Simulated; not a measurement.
# A ladder of settings on bare Al-Cu alloy nanowire along [110] (74 atoms)

One fixed geometry of bare Al-Cu alloy nanowire along [110] (74 atoms) is solved on a ladder of settings. A setting counts as converged where the r.m.s. difference of forces stays under 1 % of the r.m.s. force.

Method: Kohn-Sham DFT, PBE, PAW (set soft_2), plane waves.

### 1. The structure

The cell holds 74 atoms: 37 Cu and 37 Al. Its edges and angles: a = 21.150 Å, b = 26.183 Å, c = 5.320 Å, α = 90.0°, β = 90.0°, γ = 90.0°. It derives from Al (fcc) and Cu. Hexagon section of size parameter 8.03 Å cut from fcc Al (a = 4.05 Å) along [110], 2 periods, 9 Å of vacuum, 37 atoms Cu at random; minimised with a classical potential (one cell length free). Vacuum lies along a and b. The structure repeats along c.

Limits known from the start: The cell is under 6 Å thick along one periodic direction, so every atom has periodic images of itself close by, which move with it. The host structure and its lattice constant were typed by rule, without a check against the phase diagram. Beside vacuum, support functions can miss their usual error bounds without a warning.

### 2. Plane-wave single point

This run is the reference for what follows, at a cutoff of 420 eV.

Contents of input.yaml:

```yaml
crystal:
  lattice:
    - [21.15, 0.0, 0.0]
    - [0.0, 26.18269, 0.0]
    - [0.0, 0.0, 5.31976]
  atoms:
    - { symbol: Cu, position: [0.23072, 0.35044, 0.28438] }
    - { symbol: Cu, position: [0.23185, 0.34842, 0.79412] }
    - { symbol: Cu, position: [0.2262, 0.44935, 0.28498] }
    - { symbol: Cu, position: [0.22669, 0.44589, 0.78544] }
    - { symbol: Cu, position: [0.22717, 0.55244, 0.27891] }
    - { symbol: Al, position: [0.21747, 0.5491, 0.78229] }
    - { symbol: Al, position: [0.22379, 0.65483, 0.29372] }
    - { symbol: Al, position: [0.22334, 0.6542, 0.7952] }
    - { symbol: Al, position: [0.40744, 0.24077, 0.2849] }
    - { symbol: Al, position: [0.4069, 0.23971, 0.78658] }
    - { symbol: Cu, position: [0.32116, 0.29933, 0.03828] }
    - { symbol: Cu, position: [0.40995, 0.3468, 0.28517] }
    - { symbol: Al, position: [0.31483, 0.29392, 0.53582] }
    - { symbol: Cu, position: [0.4091, 0.34477, 0.78979] }
    - { symbol: Al, position: [0.31934, 0.39837, 0.04079] }
    - { symbol: Cu, position: [0.41267, 0.44835, 0.28766] }
    - { symbol: Al, position: [0.31932, 0.39613, 0.53666] }
    - { symbol: Al, position: [0.41176, 0.44826, 0.78844] }
    - { symbol: Al, position: [0.31443, 0.50078, 0.03363] }
    - { symbol: Al, position: [0.41038, 0.55036, 0.28805] }
    - { symbol: Al, position: [0.31461, 0.49866, 0.53334] }
    - { symbol: Al, position: [0.41056, 0.55287, 0.78849] }
    - { symbol: Cu, position: [0.31652, 0.60362, 0.03879] }
    - { symbol: Al, position: [0.40945, 0.65453, 0.28813] }
    - { symbol: Al, position: [0.31513, 0.60329, 0.54268] }
    - { symbol: Cu, position: [0.40871, 0.65474, 0.79512] }
    - { symbol: Al, position: [0.31677, 0.70797, 0.04423] }
    - { symbol: Cu, position: [0.41377, 0.75472, 0.29265] }
    - { symbol: Cu, position: [0.3216, 0.70427, 0.54498] }
    - { symbol: Al, position: [0.4103, 0.75816, 0.79262] }
    - { symbol: Al, position: [0.50764, 0.19273, 0.03139] }
    - { symbol: Cu, position: [0.5936, 0.2456, 0.28113] }
    - { symbol: Cu, position: [0.50746, 0.19819, 0.53314] }
    - { symbol: Cu, position: [0.59286, 0.24959, 0.78462] }
    - { symbol: Al, position: [0.50014, 0.29475, 0.03641] }
    - { symbol: Al, position: [0.59297, 0.34584, 0.28824] }
    - { symbol: Al, position: [0.50002, 0.29574, 0.53833] }
    - { symbol: Cu, position: [0.59166, 0.34822, 0.79445] }
    - { symbol: Cu, position: [0.49953, 0.39587, 0.03785] }
    - { symbol: Al, position: [0.59226, 0.44927, 0.28876] }
    - { symbol: Al, position: [0.50085, 0.39789, 0.53984] }
    - { symbol: Cu, position: [0.59065, 0.44819, 0.7908] }
    - { symbol: Al, position: [0.50474, 0.49924, 0.03791] }
    - { symbol: Cu, position: [0.59465, 0.55024, 0.29074] }
    - { symbol: Cu, position: [0.50394, 0.50052, 0.53885] }
    - { symbol: Cu, position: [0.59331, 0.5492, 0.78663] }
    - { symbol: Al, position: [0.50646, 0.60368, 0.0367] }
    - { symbol: Al, position: [0.5967, 0.65477, 0.28931] }
    - { symbol: Al, position: [0.50648, 0.60183, 0.54088] }
    - { symbol: Cu, position: [0.59601, 0.654, 0.79219] }
    - { symbol: Cu, position: [0.50217, 0.70457, 0.04033] }
    - { symbol: Cu, position: [0.58985, 0.75481, 0.28934] }
    - { symbol: Al, position: [0.50189, 0.70408, 0.54612] }
    - { symbol: Cu, position: [0.58971, 0.75227, 0.79387] }
    - { symbol: Al, position: [0.50361, 0.80486, 0.03937] }
    - { symbol: Cu, position: [0.50433, 0.8023, 0.5371] }
    - { symbol: Cu, position: [0.68004, 0.30005, 0.02856] }
    - { symbol: Cu, position: [0.76574, 0.35332, 0.27432] }
    - { symbol: Al, position: [0.68578, 0.29277, 0.53167] }
    - { symbol: Al, position: [0.77407, 0.34724, 0.78449] }
    - { symbol: Cu, position: [0.67962, 0.39924, 0.03419] }
    - { symbol: Cu, position: [0.762, 0.45185, 0.28653] }
    - { symbol: Al, position: [0.68071, 0.39832, 0.54695] }
    - { symbol: Al, position: [0.7723, 0.44949, 0.79263] }
    - { symbol: Cu, position: [0.67674, 0.49915, 0.03258] }
    - { symbol: Cu, position: [0.7582, 0.54854, 0.28869] }
    - { symbol: Cu, position: [0.67701, 0.50022, 0.54479] }
    - { symbol: Al, position: [0.76773, 0.54929, 0.78943] }
    - { symbol: Cu, position: [0.67642, 0.59917, 0.03395] }
    - { symbol: Cu, position: [0.76118, 0.64412, 0.29004] }
    - { symbol: Cu, position: [0.67654, 0.59982, 0.54551] }
    - { symbol: Al, position: [0.7698, 0.64864, 0.79023] }
    - { symbol: Al, position: [0.68557, 0.70766, 0.03964] }
    - { symbol: Al, position: [0.68512, 0.7078, 0.542] }
kpoints:
  mp_grid: { grid: [1, 1, 4] }
hamiltonian:
  xc: pbe
scf:
  occupations: { method: methfessel_paxton, width: 0.15 }
output:
  forces: true
  populations: true
  dos:
    method: { smearing: { sigma: 0.08 } }
    de: 0.1
    projected: { site_lists: { Al: [Al], Cu: [Cu] } }
  eigenvalues: true
  write_density: true
  write_potential: true
  volumetric_format: npy
```

Command:

```sh
$ dft run input.yaml --threads 4 --pin off --max-ram 15872MiB --backend cpu --events-out ev --progress --plain --runs-dir out
```

Numbers of over 12 decimals in the logs are rounded to 6 here.

Output:

```text
Engine: dft, aarch64-unknown-linux-gnu
Pseudopotentials: kind: paw
Pseudopotential: Cu, paw, valence charge 19, recommended cutoff 420 eV (normal), Cu.paw
Pseudopotential: Al, paw, valence charge 3, recommended cutoff 420 eV (normal), Al.paw
Functional definition: PBE
  parameter kappa = 0.804
  parameter beta = 0.066725
  exchange = pbe_x(kappa = kappa, mu = beta*pi^2/3)
  correlation = pbe_c(beta = beta)
Crystal: 74 atoms, lattice volume = 2945.891 Å³
Basis set: ecut = 420 eV, 57525 PW (Γ), exchange–correlation on 288×360×72 points (8 copies of the dense FFT grid, shifted against one another)
Bands: 489, of which v1, the nominal top of the filled ones, is band 407 counted from 1 (406 counted from 0)
Symmetry: 1 space group operations
Space group: P1 (ITA 1), of the structure as read, at distance tolerance 1.4e-4 Å
k-points: 3 of 4 (time reversal used)
Non-local potential: Cu, projectors of the file, l = 0: 3, l = 1: 2, l = 2: 3, l = 3: 1
Non-local potential: Al, projectors of the file, l = 0: 2, l = 1: 2, l = 2: 1
PAW form: soft (Blöchl's): semilocal exchange-correlation on the pseudo side does not see the compensation charge
PAW one-centre angular grid: Cu, 590 points (default); XC on 64 Gauss nodes
PAW one-centre angular grid: Al, 110 points (default); XC on 64 Gauss nodes
Initial density: superposition of atomic densities (neutral atoms: chi_scale 0, normalization atom), corrected by the library's trained network
Initial wavefunctions: pseudopotential atomic-orbital guess
Functional: x = pbe(κ = 0.804, μ = 0.219515), c = pbe(β = 0.066725)
SCF iter   1: F=—  HF=-265007.243169 eV  |F-HF|=—  |Δ(HF+E_count)|=         —  Δρ=3.48e-3  dr2=4.69e0  ethr=1.77e-3  ⟨swp⟩=9.7  Hψ=6775  notcnv=0  defer=10
preconditioner: auto → LDOS  [metal: Δε(μ)=0.027 eV  Ē_g=6.263 eV  σ=0.150 eV  W_gap=0.15  n_scr=518 (ndim 8)  ℏωp=15.6 eV  f_vac=0.579  D(μ)=29.06/eV (n_scr^D=112)  β→1.0]
SCF iter   2: F=—  HF=-265007.153889 eV  |F-HF|=—  |Δ(HF+E_count)|=   8.93e-2  S|Δr|=    0.00e0  Δρ=3.61e-3  dr2=4.02e-1  ethr=5.76e-4  ⟨swp⟩=1.0  Hψ=1689  notcnv=0  defer=79
SCF iter   3: F=—  HF=-265007.149586 eV  |F-HF|=—  |Δ(HF+E_count)|=   4.30e-3  S|Δr|=    0.00e0  Δρ=2.84e-3  dr2=1.75e-1  ethr=4.94e-5  ⟨swp⟩=2.0  Hψ=2482  notcnv=0  defer=79
SCF iter   4: F=—  HF=-265007.124694 eV  |F-HF|=—  |Δ(HF+E_count)|=   2.49e-2  S|Δr|=    0.00e0  Δρ=6.66e-4  dr2=2.09e-2  ethr=2.16e-5  ⟨swp⟩=2.0  Hψ=2459  notcnv=0  defer=79
SCF iter   5: F=—  HF=-265007.123147 eV  |F-HF|=—  |Δ(HF+E_count)|=   1.55e-3  S|Δr|=    0.00e0  Δρ=3.15e-4  dr2=4.18e-3  ethr=2.56e-6  ⟨swp⟩=3.3  Hψ=2836  notcnv=0  defer=79
SCF iter   6: F=—  HF=-265007.123011 eV  |F-HF|=—  |Δ(HF+E_count)|=   1.36e-4  S|Δr|=    0.00e0  Δρ=1.52e-4  dr2=6.75e-4  ethr=5.13e-7  ⟨swp⟩=2.0  Hψ=2269  notcnv=0  defer=79
SCF iter   7: F=—  HF=-265007.122947 eV  |F-HF|=—  |Δ(HF+E_count)|=   6.32e-5  S|Δr|=    0.00e0  Δρ=5.72e-5  dr2=1.14e-4  ethr=8.29e-8  ⟨swp⟩=2.0  Hψ=2430  notcnv=0  defer=79
SCF iter   8: F=—  HF=-265007.122942 eV  |F-HF|=—  |Δ(HF+E_count)|=   5.63e-6  S|Δr|=    0.00e0  Δρ=3.57e-5  dr2=4.50e-5  ethr=1.40e-8  ⟨swp⟩=2.3  Hψ=2499  notcnv=0  defer=79
SCF iter   9: F=—  HF=-265007.124187 eV  |F-HF|=—  |Δ(HF+E_count)|=   1.25e-3  S|Δr|=    0.00e0  Δρ=9.72e-6  dr2=4.54e-6  ethr=5.53e-9  ⟨swp⟩=2.0  Hψ=2631  notcnv=0  defer=51
SCF iter  10: F=—  HF=-265007.124191 eV  |F-HF|=—  |Δ(HF+E_count)|=   3.83e-6  S|Δr|=    0.00e0  Δρ=7.50e-6  dr2=1.53e-6  ethr=5.57e-10  ⟨swp⟩=2.3  Hψ=2203  notcnv=0  defer=51
SCF iter  11: F=—  HF=-265007.124193 eV  |F-HF|=—  |Δ(HF+E_count)|=   2.53e-6  S|Δr|=    0.00e0  Δρ=2.99e-6  dr2=2.83e-7  ethr=1.88e-10  ⟨swp⟩=2.0  Hψ=2015  notcnv=0  defer=51
SCF iter  12: F=-265007.124194 eV  HF=-265007.124194 eV  |F-HF|=1.78e-7  |Δ(HF+E_count)|=   8.39e-7  S|Δr|=    0.00e0  Δρ=1.52e-6  dr2=6.57e-8  ethr=1.23e-11  ⟨swp⟩=26.0  Hψ=12542  notcnv=0
SCF 1 converged in 12 iterations: F = -265007.124194 eV  dr2 = 6.57e-8
  greatest PAW one-centre occupation: 1.000 electrons in one spin orbital (limit 2), on the Cu atom at site 0 (counted from 0), in its partial waves of l = 0
WARN: The output density's exchange-correlation potential varies sharply where the density is thin. Do not read a vacuum level from v_tot or v_xc, or from such a field of the output density. On a cell that repeats whose density bears no net charge and no dipole along the vacuum's axis use v_es (v_loc + v_h of the components); [...]
SCF converged after 12 iterations
Stability not checked: this state was not tested for a lower state beside it, because cold or Methfessel-Paxton smearing, or corrected tetrahedra, fill the levels in a way that the test cannot read (fill_not_monotonic; see scf.lower_state_search)
Free energy (F): -265007.124194 eV
Harris-Foulkes:  -265007.124194 eV  (|F-HF|=1.78e-7)
Internal energy: -265007.097303 eV  (E = F + TS)
E sigma→0 (E₀):  -265007.117471 eV
Entropy (-TS):   -0.026891 eV (-0.363 meV/atom)
Fermi energy:    1.381383 eV
Step filling:    the computed levels leave a gap of 0.0114 eV = 0.1 smearing widths at the electron count; against every level under it full and every level over it empty, smearing changes F+E_penalty+E_count by -15.750 meV and its σ→0 estimate by -9.027 meV
--- Per-component energies (eV) ---
  E_band       = -24620.116366
  E_kinetic    = 11903.074773
  E_local      = -1051674.589766  (includes V_loc(G=0)·N_el)
  E_nonlocal   = 14819.849807
  E_hartree    = 511263.328699
  E_xc         = -4748.449864
  E_vxc        = -5298.439618  (∫ρ·V_xc dr)
  E_paw        = -78840.696856  (= ΣΔE_a)
  E_vpaw       = -16896.658775  (= ΣTr[D̂ρ^β])
  E_aug_tail   = 0.010018  (compensation charges beyond the density's cutoff)
  E_ewald      = 332270.375886
  E_smearing   = -0.026891  (= −TS)
  E_closure    = -0.000000  (closes the sum)
  Σ components = -265007.124194   (vs F -265007.124194, Δ=0.00e0)
--- Forces (eV/Å), atoms counted from 1 ---
  atom   1  Cu     0.66679901     0.10675230     0.05374496
  atom   2  Cu     0.60910692     0.08954188    -0.08332156
  atom   3  Cu     0.56073450     0.03656734    -0.00159108
  atom   4  Cu     0.50658512     0.21972594    -0.00591114
  atom   5  Cu     0.44170471    -0.04946598     0.10460070
  atom   6  Al    -0.23497145    -0.10150693     0.05832696
  atom   7  Al    -0.04748938    -0.16838750    -0.06813405
  atom   8  Al    -0.05252800     0.19921581     0.07128225
  atom   9  Al    -0.20637903    -0.04387420    -0.04826747
  atom  10  Al    -0.10431883    -0.02874442     0.04108757
  atom  11  Cu     0.07177217    -0.40622038     0.02953360
  atom  12  Cu     0.01618872     0.00261989     0.19972455
  atom  13  Al    -0.23653861    -0.08060117    -0.00551493
  atom  14  Cu     0.09630207     0.21808142    -0.20478381
[...]
atom  73  Al    -0.09076615     0.21072105     0.02225465
  atom  74  Al    -0.03683698     0.16376755    -0.03160190
  max |Σ_I F_I| component: 7.68e-5 eV/Å
--- Band table (eV) ---
  k-point 0: bands = ["-112.0332", "-111.9811", "-111.9240", "-111.8908", [... 473 levels ...], "5.6613", "5.7004", "5.7479", "5.7697", "5.8545", "5.8658", "5.8780", "5.9120", "5.9580", "5.9978", "6.0063", "6.1254"]
  k-point 1: bands = ["-112.0332", "-111.9811", "-111.9240", "-111.8908", [... 473 levels ...], "5.9260", "5.9589", "6.0311", "6.0367", "6.0764", "6.1140", "6.1611", "6.1975", "6.2535", "6.2869", "6.3410", "6.3941"]
  k-point 2: bands = ["-112.0332", "-111.9811", "-111.9240", "-111.8908", [... 473 levels ...], "6.1181", "6.1604", "6.2349", "6.2873", "6.3047", "6.3684", "6.3798", "6.4119", "6.4382", "6.4913", "6.5205", "6.6026"]
--- Löwdin populations: 74 sites ---
  site symbol       q [e]
     0     Cu     18.5952
     1     Cu     18.6201
     2     Cu     18.5701
[...]
73     Al      3.2989
  spilling = 0.007373 (of n_electrons = 814.000000)
```

Wall time 5.7 min (4 threads of Arm Neoverse V2, shared host); peak memory 7.8 GiB.

Reading the cycles: dr2 is the Hartree energy of the density residual (eV), the measure of convergence; HF is the Harris–Foulkes estimate of the energy, which meets the free energy F at convergence.

The program notes that it cut back its work space to fit the memory limit and the exchange-correlation potential is rough where the density is thin.

Numbers from this run:

- free energy: -265007.1242 eV
- free energy per atom: -3581.1774 eV/atom
- SCF cycles: 12
- r.m.s. force component: 0.2131 eV/Å
- longest force: 0.7413 eV/Å
- Fermi energy: 1.381 eV
- levels partly filled by over 2 per cent: 12
- spilling of the projection: 0.007373

The r.m.s. force component of 0.21 eV/Å sets the scale for the differences below.

### 3. Accuracy high

The program's preset is set to high. The cutoff stays at 420 eV, so this doesn't test the plane-wave basis.

input.yaml, the sections that differ from step 2:

```yaml
output:
  forces: true
  populations: intrinsic
  dos:
    method: { smearing: { sigma: 0.15 } }
    de: 0.1
    projected: { site_lists: { Al: [Al], Cu: [Cu] } }
  eigenvalues: true
accuracy: high
# crystal, kpoints, hamiltonian, scf: as in step 2
```

Output:

```text
[...]
Crystal: 74 atoms, lattice volume = 2945.891 Å³
Basis set: ecut = 420 eV, 57525 PW (Γ), exchange–correlation on 320×400×90 points (8 copies of the dense FFT grid, shifted against one another)
Bands: 489, of which v1, the nominal top of the filled ones, is band 407 counted from 1 (406 counted from 0)
Symmetry: 1 space group operations
[...]
k-points: 3 of 4 (time reversal used)
[...]
SCF iter   1: F=—  HF=-265007.244052 eV  |F-HF|=—  |Δ(HF+E_count)|=         —  Δρ=3.48e-3  dr2=4.69e0  ethr=1.77e-3  ⟨swp⟩=9.7  Hψ=6775  notcnv=0  defer=10
[...]
SCF iter  11: F=—  HF=-265007.124193 eV  |F-HF|=—  |Δ(HF+E_count)|=   2.29e-6  S|Δr|=    0.00e0  Δρ=3.03e-6  dr2=3.02e-7  ethr=1.97e-10  ⟨swp⟩=2.0  Hψ=2290  notcnv=0  defer=51
SCF iter  12: F=-265007.124194 eV  HF=-265007.124194 eV  |F-HF|=1.55e-7  |Δ(HF+E_count)|=   8.67e-7  S|Δr|=    0.00e0  Δρ=1.59e-6  dr2=6.80e-8  ethr=1.23e-11  ⟨swp⟩=20.0  Hψ=7301  notcnv=0
SCF 1 converged in 12 iterations: F = -265007.124194 eV  dr2 = 6.80e-8
[...]
SCF converged after 12 iterations
[...]
Free energy (F): -265007.124194 eV
[...]
Internal energy: -265007.097303 eV  (E = F + TS)
E sigma→0 (E₀):  -265007.117471 eV
Entropy (-TS):   -0.026891 eV (-0.363 meV/atom)
Fermi energy:    1.381384 eV
[...]
Σ components = -265007.124194   (vs F -265007.124194, Δ=0.00e0)
--- Forces (eV/Å), atoms counted from 1 ---
  atom   1  Cu     0.66679586     0.10675296     0.05374462
  atom   2  Cu     0.60910046     0.08954129    -0.08332164
  atom   3  Cu     0.56073289     0.03656799    -0.00159027
  atom   4  Cu     0.50657785     0.21972662    -0.00591241
[...]
atom  74  Al    -0.03683883     0.16376747    -0.03160389
  max |Σ_I F_I| component: 6.12e-5 eV/Å
--- Band table (eV) ---
[...]
--- intrinsic populations: 74 sites ---
  site symbol       q [e]
     0     Cu     18.6574
     1     Cu     18.6847
     2     Cu     18.6315
[...]
73     Al      3.4040
  spilling = 0.000000 (of n_electrons = 814.000000)
```

Run time: 5.3 min. Hardware: 4 threads; peak memory 7.9 GiB; 21 min of CPU time.

Forces differ from the reference by 0.002 meV/Å r.m.s., 0.001 % of their size.

### 4. Cutoff 600 eV

A higher cutoff tests whether the basis of the reference is converged. It goes from 420 to 600 eV.

Changes to input.yaml since step 3:

```diff
@@ -15,3 +15,3 @@
   forces: true
-  populations: intrinsic
+  populations: true
   dos:
@@ -21,2 +21,3 @@
   eigenvalues: true
-accuracy: high
+basis:
+  ecutwfc: "600 eV"
```

Output:

```text
[...]
Crystal: 74 atoms, lattice volume = 2945.891 Å³
Basis set: ecut = 600 eV, 98449 PW (Γ), exchange–correlation on 360×432×90 points (8 copies of the dense FFT grid, shifted against one another)
Bands: 489, of which v1, the nominal top of the filled ones, is band 407 counted from 1 (406 counted from 0)
Symmetry: 1 space group operations
[...]
k-points: 3 of 4 (time reversal used)
[...]
SCF iter   1: F=—  HF=-265007.370953 eV  |F-HF|=—  |Δ(HF+E_count)|=         —  Δρ=3.54e-3  dr2=4.70e0  ethr=1.77e-3  ⟨swp⟩=10.0  Hψ=6786  notcnv=0  defer=11
[...]
SCF iter  12: F=—  HF=-265007.250607 eV  |F-HF|=—  |Δ(HF+E_count)|=   1.86e-7  S|Δr|=    0.00e0  Δρ=1.96e-6  dr2=1.19e-7  ethr=6.82e-11  ⟨swp⟩=2.0  Hψ=2430  notcnv=0  defer=55
SCF iter  13: F=-265007.250608 eV  HF=-265007.250608 eV  |F-HF|=2.26e-8  |Δ(HF+E_count)|=   1.05e-7  S|Δr|=    0.00e0  Δρ=6.45e-7  dr2=2.00e-8  ethr=1.23e-11  ⟨swp⟩=20.7  Hψ=7028  notcnv=0
SCF 1 converged in 13 iterations: F = -265007.250608 eV  dr2 = 2.00e-8
[...]
SCF converged after 13 iterations
[...]
the last check of whether an eigenvalue changes by more than its tolerance under the output density was not made (no_room)
Free energy (F): -265007.250608 eV
[...]
Internal energy: -265007.223701 eV  (E = F + TS)
E sigma→0 (E₀):  -265007.243881 eV
Entropy (-TS):   -0.026907 eV (-0.364 meV/atom)
Fermi energy:    1.380917 eV
[...]
Σ components = -265007.250608   (vs F -265007.250608, Δ=0.00e0)
--- Forces (eV/Å), atoms counted from 1 ---
  atom   1  Cu     0.66681089     0.10739092     0.05308599
  atom   2  Cu     0.60940190     0.09031012    -0.08252907
  atom   3  Cu     0.56054022     0.03585758    -0.00161257
  atom   4  Cu     0.50636925     0.21869499    -0.00584967
[...]
atom  74  Al    -0.03670151     0.16369070    -0.03157992
  max |Σ_I F_I| component: 4.58e-5 eV/Å
--- Band table (eV) ---
[...]
--- Löwdin populations: 74 sites ---
  site symbol       q [e]
     0     Cu     18.5951
     1     Cu     18.6200
     2     Cu     18.5700
[...]
73     Al      3.2989
  spilling = 0.007380 (of n_electrons = 814.000000)
```

Elapsed: 9.1 min, on 4 threads; peak memory 12 GiB.

Forces differ from the reference by 0.54 meV/Å r.m.s., 0.25 % of their size, well within a tolerance of 1 %; the energy by -1.7 meV/atom. It took 9.1 min and 13 cycles; the reference's time can't be set against it, since the two runs asked for unlike analyses.

(Part 1 of 3 ends here.)

[Logs are printed without paths, hosts, clocks, repeated set-up lines and the standing remarks that a program may print on its own settings, such as how far it seeks lower states.]

[Hosts, paths, dates, database ids (printed as entryN), source tags and the programs' standing remarks are cut or masked in the printed files.]
